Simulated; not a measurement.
**Hybrid functionals on random alloy of the polar orthorhombic (Pca2_1) HfO2-TiO2 line, x = 0.3125 (96 atoms)**

Aim: see how levels and forces of random alloy of the polar orthorhombic (Pca2_1) HfO2-TiO2 line, x = 0.3125 (96 atoms) change from semilocal to hybrid functionals, and at what cost.

Main program and level: unnamed code; Kohn-Sham DFT, PBE, PAW (set soft_2), plane waves.

## Step 1: The structure

The cell holds 96 atoms: 22 Hf, 64 O and 10 Ti. Cell: a = 10.375 Å, b = 9.942 Å, c = 10.001 Å, α = 90.0°, β = 90.0°, γ = 90.0°. It derives from HfO2 (polar orthorhombic (Pca2_1) HfO2-TiO2) and TiO2, repeated 2×2×2. Polar orthorhombic (Pca2_1) HfO2-TiO2: 96 atoms, 10 of 32 Hf sites given to Ti at random, cell and internal coordinates interpolated linearly between the end members (Vegard's rule); not relaxed, displaced by a Gaussian of 0.02 Å. Lattice constants are starting values near those of PBE.

Before any run, some limits are plain. The host structure and its lattice constant were typed by rule, without a check against the phase diagram. The Brillouin zone is sampled at Γ only, in a cell whose shortest periodic width is 10 Å. Spin–orbit coupling is left out, which matters for the levels of the heavy elements.

## Step 2: Plane-wave single point

The first run fixes the reference, at a cutoff of 420 eV.

input.yaml

```yaml
crystal:
  lattice:
    - [10.37505, 0.0, 0.0]
    - [0.0, 9.94194, 0.0]
    - [0.0, 0.0, 10.001]
  atoms:
    - { symbol: Hf, position: [0.01863, 0.13127, 0.12894] }
    - { symbol: Hf, position: [0.48243, 0.36924, 0.3754] }
    - { symbol: Hf, position: [0.26886, 0.36597, 0.13064] }
    - { symbol: Hf, position: [0.23402, 0.13544, 0.37588] }
    - { symbol: O, position: [0.17938, 0.03023, 0.05527] }
    - { symbol: O, position: [0.31788, 0.46865, 0.30124] }
    - { symbol: O, position: [0.43008, 0.47017, 0.0508] }
    - { symbol: O, position: [0.07221, 0.03281, 0.304] }
    - { symbol: O, position: [0.36524, 0.23062, 0.00425] }
    - { symbol: O, position: [0.1347, 0.26746, 0.25556] }
    - { symbol: O, position: [0.11217, 0.2672, 0.00313] }
    - { symbol: O, position: [0.38487, 0.23065, 0.25447] }
    - { symbol: Ti, position: [0.01335, 0.13297, 0.63332] }
    - { symbol: Ti, position: [0.48593, 0.36711, 0.87822] }
    - { symbol: Ti, position: [0.26406, 0.3709, 0.6301] }
    - { symbol: Ti, position: [0.23327, 0.13288, 0.8842] }
    - { symbol: O, position: [0.18023, 0.03224, 0.5536] }
    - { symbol: O, position: [0.31932, 0.4667, 0.8023] }
    - { symbol: O, position: [0.4296, 0.47018, 0.55468] }
    - { symbol: O, position: [0.07179, 0.03157, 0.80477] }
    - { symbol: O, position: [0.36205, 0.23452, 0.50553] }
    - { symbol: O, position: [0.13593, 0.26898, 0.75435] }
    - { symbol: O, position: [0.11568, 0.27106, 0.50887] }
    - { symbol: O, position: [0.38381, 0.22909, 0.75349] }
    - { symbol: Hf, position: [0.01581, 0.63426, 0.13063] }
    - { symbol: Hf, position: [0.4806, 0.86688, 0.38166] }
    - { symbol: Ti, position: [0.26594, 0.86903, 0.12956] }
    - { symbol: Hf, position: [0.23411, 0.63288, 0.38082] }
    - { symbol: O, position: [0.18038, 0.53124, 0.05166] }
    - { symbol: O, position: [0.32073, 0.96925, 0.30526] }
    - { symbol: O, position: [0.43231, 0.96937, 0.05225] }
    - { symbol: O, position: [0.06877, 0.53185, 0.30315] }
    - { symbol: O, position: [0.36284, 0.73209, 0.00326] }
    - { symbol: O, position: [0.13785, 0.7671, 0.25695] }
    - { symbol: O, position: [0.11428, 0.76919, 0.00231] }
    - { symbol: O, position: [0.38683, 0.73349, 0.25259] }
    - { symbol: Ti, position: [0.01499, 0.63257, 0.62725] }
    - { symbol: Ti, position: [0.48511, 0.8692, 0.87828] }
    - { symbol: Hf, position: [0.26618, 0.86486, 0.62992] }
    - { symbol: Hf, position: [0.23139, 0.63476, 0.88082] }
    - { symbol: O, position: [0.17995, 0.52944, 0.55555] }
    - { symbol: O, position: [0.32379, 0.96526, 0.80547] }
    - { symbol: O, position: [0.43314, 0.96968, 0.5506] }
    - { symbol: O, position: [0.07166, 0.53064, 0.80179] }
    - { symbol: O, position: [0.36113, 0.73311, 0.50609] }
    - { symbol: O, position: [0.1353, 0.76905, 0.75221] }
    - { symbol: O, position: [0.11505, 0.76809, 0.50413] }
    - { symbol: O, position: [0.3863, 0.73375, 0.756] }
    - { symbol: Hf, position: [0.51652, 0.13278, 0.13016] }
    - { symbol: Hf, position: [0.98569, 0.36797, 0.38136] }
    - { symbol: Hf, position: [0.7649, 0.3626, 0.13208] }
    - { symbol: Hf, position: [0.73872, 0.13339, 0.3798] }
    - { symbol: O, position: [0.67974, 0.03076, 0.05303] }
    - { symbol: O, position: [0.81784, 0.46796, 0.30101] }
    - { symbol: O, position: [0.93048, 0.4684, 0.05399] }
    - { symbol: O, position: [0.56966, 0.03298, 0.30343] }
    - { symbol: O, position: [0.86772, 0.22819, 0.00321] }
    - { symbol: O, position: [0.63824, 0.27309, 0.254] }
    - { symbol: O, position: [0.61358, 0.26754, 0.00716] }
    - { symbol: O, position: [0.88595, 0.23337, 0.25386] }
    - { symbol: Ti, position: [0.51305, 0.13313, 0.63101] }
    - { symbol: Hf, position: [0.98699, 0.36728, 0.87877] }
    - { symbol: Hf, position: [0.76658, 0.36798, 0.63056] }
    - { symbol: Hf, position: [0.73436, 0.13483, 0.88074] }
    - { symbol: O, position: [0.68367, 0.03324, 0.55432] }
    - { symbol: O, position: [0.81686, 0.47021, 0.80384] }
    - { symbol: O, position: [0.93156, 0.4711, 0.5522] }
    - { symbol: O, position: [0.57159, 0.02987, 0.80691] }
    - { symbol: O, position: [0.86093, 0.22846, 0.5012] }
    - { symbol: O, position: [0.63478, 0.26575, 0.75841] }
    - { symbol: O, position: [0.61287, 0.2653, 0.50673] }
    - { symbol: O, position: [0.88537, 0.22951, 0.75625] }
    - { symbol: Hf, position: [0.5167, 0.63163, 0.13281] }
    - { symbol: Hf, position: [0.98475, 0.87075, 0.38101] }
    - { symbol: Hf, position: [0.7685, 0.86772, 0.12756] }
    - { symbol: Ti, position: [0.73922, 0.6314, 0.3796] }
    - { symbol: O, position: [0.67865, 0.53059, 0.05349] }
    - { symbol: O, position: [0.82039, 0.97033, 0.30658] }
    [... 12 atom lines left out ...]
    - { symbol: O, position: [0.93161, 0.9721, 0.55452] }
    - { symbol: O, position: [0.57171, 0.52924, 0.80126] }
    - { symbol: O, position: [0.86072, 0.73448, 0.50399] }
    - { symbol: O, position: [0.6392, 0.76643, 0.75363] }
    - { symbol: O, position: [0.61368, 0.76985, 0.50462] }
    - { symbol: O, position: [0.88691, 0.73203, 0.75485] }
kpoints:
  mp_grid: { grid: [1, 1, 1] }
hamiltonian:
  xc: pbe
scf:
  occupations: { method: gaussian, width: 0.025 }
output:
  forces: true
  stress: true
  populations: true
  dos:
    method: { smearing: { sigma: 0.08 } }
    de: 0.1
    projected: { site_lists: { Hf: [Hf], O: [O], Ti: [Ti] } }
  eigenvalues: true
  write_density: true
  write_potential: true
  volumetric_format: npy
```

On the command line:

```console
dft run input.yaml --threads 4 --pin off --max-ram 8192MiB --backend cpu --events-out ev --progress --plain --runs-dir out
```

Numbers of over 12 decimals in the logs are rounded to 6 here.

What it wrote:

```text
Engine: dft, x86_64-unknown-linux-gnu
Pseudopotentials: kind: paw
Pseudopotential: Hf, paw, valence charge 26, recommended cutoff 420 eV (normal), Hf.paw
Pseudopotential: O, paw, valence charge 6, recommended cutoff 420 eV (normal), O.paw
Pseudopotential: Ti, paw, valence charge 12, recommended cutoff 420 eV (normal), Ti.paw
[... 5 lines on functional and potentials left out ...]
Crystal: 96 atoms, lattice volume = 1031.584 Å³
Basis set: ecut = 420 eV, 20159 PW (Γ), exchange–correlation on 144×144×144 points (8 copies of the dense FFT grid, shifted against one another)
Bands: 646, of which v1, the nominal top of the filled ones, is band 538 counted from 1 (537 counted from 0)
Symmetry: 1 space group operations
Space group: P1 (ITA 1), of the structure as read, at distance tolerance 1.0e-4 Å
k-points: 1
[... 7 lines on functional and potentials left out ...]
Initial density: superposition of atomic densities (neutral atoms: chi_scale 0, normalization atom), corrected by the library's trained network
Initial wavefunctions: pseudopotential atomic-orbital guess
Functional: x = pbe(κ = 0.804, μ = 0.219515), c = pbe(β = 0.066725)
SCF iter   1: F=—  HF=-407332.574840 eV  |F-HF|=—  |Δ(HF+E_count)|=         —  Δρ=5.46e-3  dr2=4.17e-1  ethr=1.77e-3  ⟨swp⟩=5.0  Hψ=1932  notcnv=0  defer=60
preconditioner: auto → Resta (q_TF=auto, 2.748 Å⁻¹)  ε∞=5.8  [insulator: Δε(μ)=2.169 eV  Ē_g=16.833 eV  σ=0.025 eV  W_gap=1.00  n_scr=372 (ndim 8)  ℏωp=36.8 eV  f_vac=0.033  D(μ)=0.00/eV (n_scr^D=0)  ε∞_Penn≈5.8]
SCF iter   2: F=—  HF=-407332.523759 eV  |F-HF|=—  |Δ(HF+E_count)|=   5.11e-2  Δρ=2.90e-3  dr2=6.40e-2  ethr=3.88e-5  ⟨swp⟩=2.0  Hψ=1261  notcnv=0  defer=96
SCF iter   3: F=—  HF=-407332.519860 eV  |F-HF|=—  |Δ(HF+E_count)|=   3.90e-3  Δρ=1.42e-3  dr2=2.38e-2  ethr=5.95e-6  ⟨swp⟩=3.0  Hψ=1065  notcnv=0  defer=96
SCF iter   4: F=—  HF=-407332.518962 eV  |F-HF|=—  |Δ(HF+E_count)|=   8.99e-4  Δρ=7.54e-4  dr2=7.35e-3  ethr=2.22e-6  ⟨swp⟩=4.0  Hψ=1078  notcnv=0  defer=96
SCF iter   5: F=—  HF=-407332.518022 eV  |F-HF|=—  |Δ(HF+E_count)|=   9.40e-4  Δρ=2.68e-4  dr2=7.69e-4  ethr=6.83e-7  ⟨swp⟩=3.0  Hψ=1075  notcnv=0  defer=96
SCF iter   6: F=—  HF=-407332.518180 eV  |F-HF|=—  |Δ(HF+E_count)|=   1.58e-4  Δρ=1.49e-4  dr2=2.15e-4  ethr=7.14e-8  ⟨swp⟩=2.0  Hψ=1062  notcnv=0  defer=96
SCF iter   7: F=—  HF=-407332.518204 eV  |F-HF|=—  |Δ(HF+E_count)|=   2.35e-5  Δρ=5.52e-5  dr2=3.23e-5  ethr=2.00e-8  ⟨swp⟩=2.0  Hψ=1062  notcnv=0  defer=96
SCF iter   8: F=—  HF=-407332.519796 eV  |F-HF|=—  |Δ(HF+E_count)|=   1.59e-3  Δρ=2.76e-5  dr2=8.59e-6  ethr=3.01e-9  ⟨swp⟩=2.0  Hψ=1162  notcnv=0  defer=96
SCF iter   9: F=—  HF=-407332.519798 eV  |F-HF|=—  |Δ(HF+E_count)|=   1.88e-6  Δρ=1.31e-5  dr2=1.61e-6  ethr=7.98e-10  ⟨swp⟩=2.0  Hψ=1082  notcnv=0  defer=96
SCF iter  10: F=—  HF=-407332.519799 eV  |F-HF|=—  |Δ(HF+E_count)|=   7.84e-7  Δρ=7.03e-6  dr2=5.58e-7  ethr=1.50e-10  ⟨swp⟩=2.0  Hψ=1088  notcnv=0  defer=96
SCF iter  11: F=-407332.519799 eV  HF=-407332.519799 eV  |F-HF|=2.15e-8  |Δ(HF+E_count)|=   8.96e-8  Δρ=2.81e-6  dr2=8.58e-8  ethr=9.29e-12  ⟨swp⟩=13.0  Hψ=5048  notcnv=0
SCF 1 converged in 11 iterations: F = -407332.519799 eV  dr2 = 8.58e-8
  greatest PAW one-centre occupation: 0.999 electrons in one spin orbital (limit 2), on the Ti atom at site 14 (counted from 0), in its partial waves of l = 0
SCF converged after 11 iterations
Free energy (F): -407332.519799 eV
Harris-Foulkes:  -407332.519799 eV  (|F-HF|=2.15e-8)
Internal energy: -407332.519799 eV  (E = F + TS)
E sigma→0 (E₀):  -407332.519799 eV
Fermi energy:    14.656551 eV
--- Per-component energies (eV) ---
  E_band       = -1294.458801
  E_kinetic    = 23242.408589
  E_local      = -154203.493546  (includes V_loc(G=0)·N_el)
  E_nonlocal   = -24232.659459
  E_hartree    = 69833.621502
  E_xc         = -12324.856485
  E_vxc        = -13139.028153  (∫ρ·V_xc dr)
  E_paw        = -172977.466623  (= ΣΔE_a)
  E_vpaw       = 27370.946917  (= ΣTr[D̂ρ^β])
  E_aug_tail   = 0.159645  (compensation charges beyond the density's cutoff)
  E_ewald      = -136670.233422
  E_smearing   = -0.000000  (= −TS)
  E_closure    = 0.000000  (closes the sum)
  Σ components = -407332.519799   (vs F -407332.519799, Δ=0.00e0)
--- Forces (eV/Å), atoms counted from 1 ---
  atom   1  Hf    -0.95579777     0.55151973    -0.13312519
  atom   2  Hf     0.38879721    -1.06181078     1.79521842
  atom   3  Hf    -0.60487509     0.29779519    -1.37541988
  atom   4  Hf     0.25837266    -0.18472116     1.63423035
  atom   5  O      1.46402330    -0.77787576    -0.24443639
  atom   6  O      0.13292281    -0.02067440     0.18961262
  atom   7  O      0.14492730    -1.22299077    -0.88042201
  atom   8  O     -0.40683223    -0.12444885    -0.14928856
  atom   9  O     -0.66148157    -0.33674889    -1.08642623
  atom  10  O     -0.06867028     0.55915455    -0.33454511
  atom  11  O      1.26901503    -0.60142826     0.14013674
  atom  12  O     -0.10500483     0.05502586    -0.07148584
  atom  13  Ti     0.96697174    -0.49567014    -0.34168420
  atom  14  Ti    -0.44025754     0.38449544    -0.49852209
[...]
atom  95  O      0.67506074    -0.19711759     0.30598421
  atom  96  O      0.51928813    -0.36405700    -1.38271840
  max |Σ_I F_I| component: 7.41e-5 eV/Å
--- Stress (GPa, compression-positive) ---
        5.034989       0.079701       0.121348
        0.079701       4.131513       0.241679
        0.121348       0.241679       5.205626
  P = ⅓ Tr σ = 4.7907 GPa (47.907 kbar)
--- Band table (eV) ---
  k-point 0: bands = ["-46.9134", "-46.9097", "-46.8729", "-46.8676", [... 630 levels ...], "20.5513", "20.6245", "20.7049", "20.7384", "20.7713", "20.8697", "20.9042", "20.9397", "20.9502", "21.0056", "21.0366", "21.1098"]
--- Löwdin populations: 96 sites ---
  site symbol       q [e]
     0     Hf     24.5975
     1     Hf     24.6053
     2     Hf     24.5988
[...]
95      O      6.6702
  spilling = 0.002698 (of n_electrons = 1076.000000)
```

Wall time 14 s (4 threads of AMD EPYC 9B45 (Zen 5), shared host); peak memory 2 GiB.

The column dr2 measures how far the density is from self-consistency, as an energy; F and HF (Harris–Foulkes) agree once it is small.

Numbers from this run:

```
free energy                                      : -407332.5198 eV
free energy per atom                             : -4243.0471 eV/atom
SCF cycles                                       : 11
pressure                                         : 4.791 GPa
r.m.s. force component                           : 0.7451 eV/Å
longest force                                    : 2.453 eV/Å
Fermi energy                                     : 14.66 eV
gap (highest filled to lowest empty level) : 2.051 eV
spilling of the projection                       : 0.002698
```

The r.m.s. force component of 0.75 eV/Å and the pressure of 4.8 GPa set the scale for the differences below.

(Continued in part 2 of 3.)

[Logs are printed without paths, hosts, clocks, repeated set-up lines and the standing remarks that a program may print on its own settings, such as how far it seeks lower states.]

[Hosts, paths, dates, database ids (printed as entryN), source tags and the programs' standing remarks are cut or masked in the printed files.]
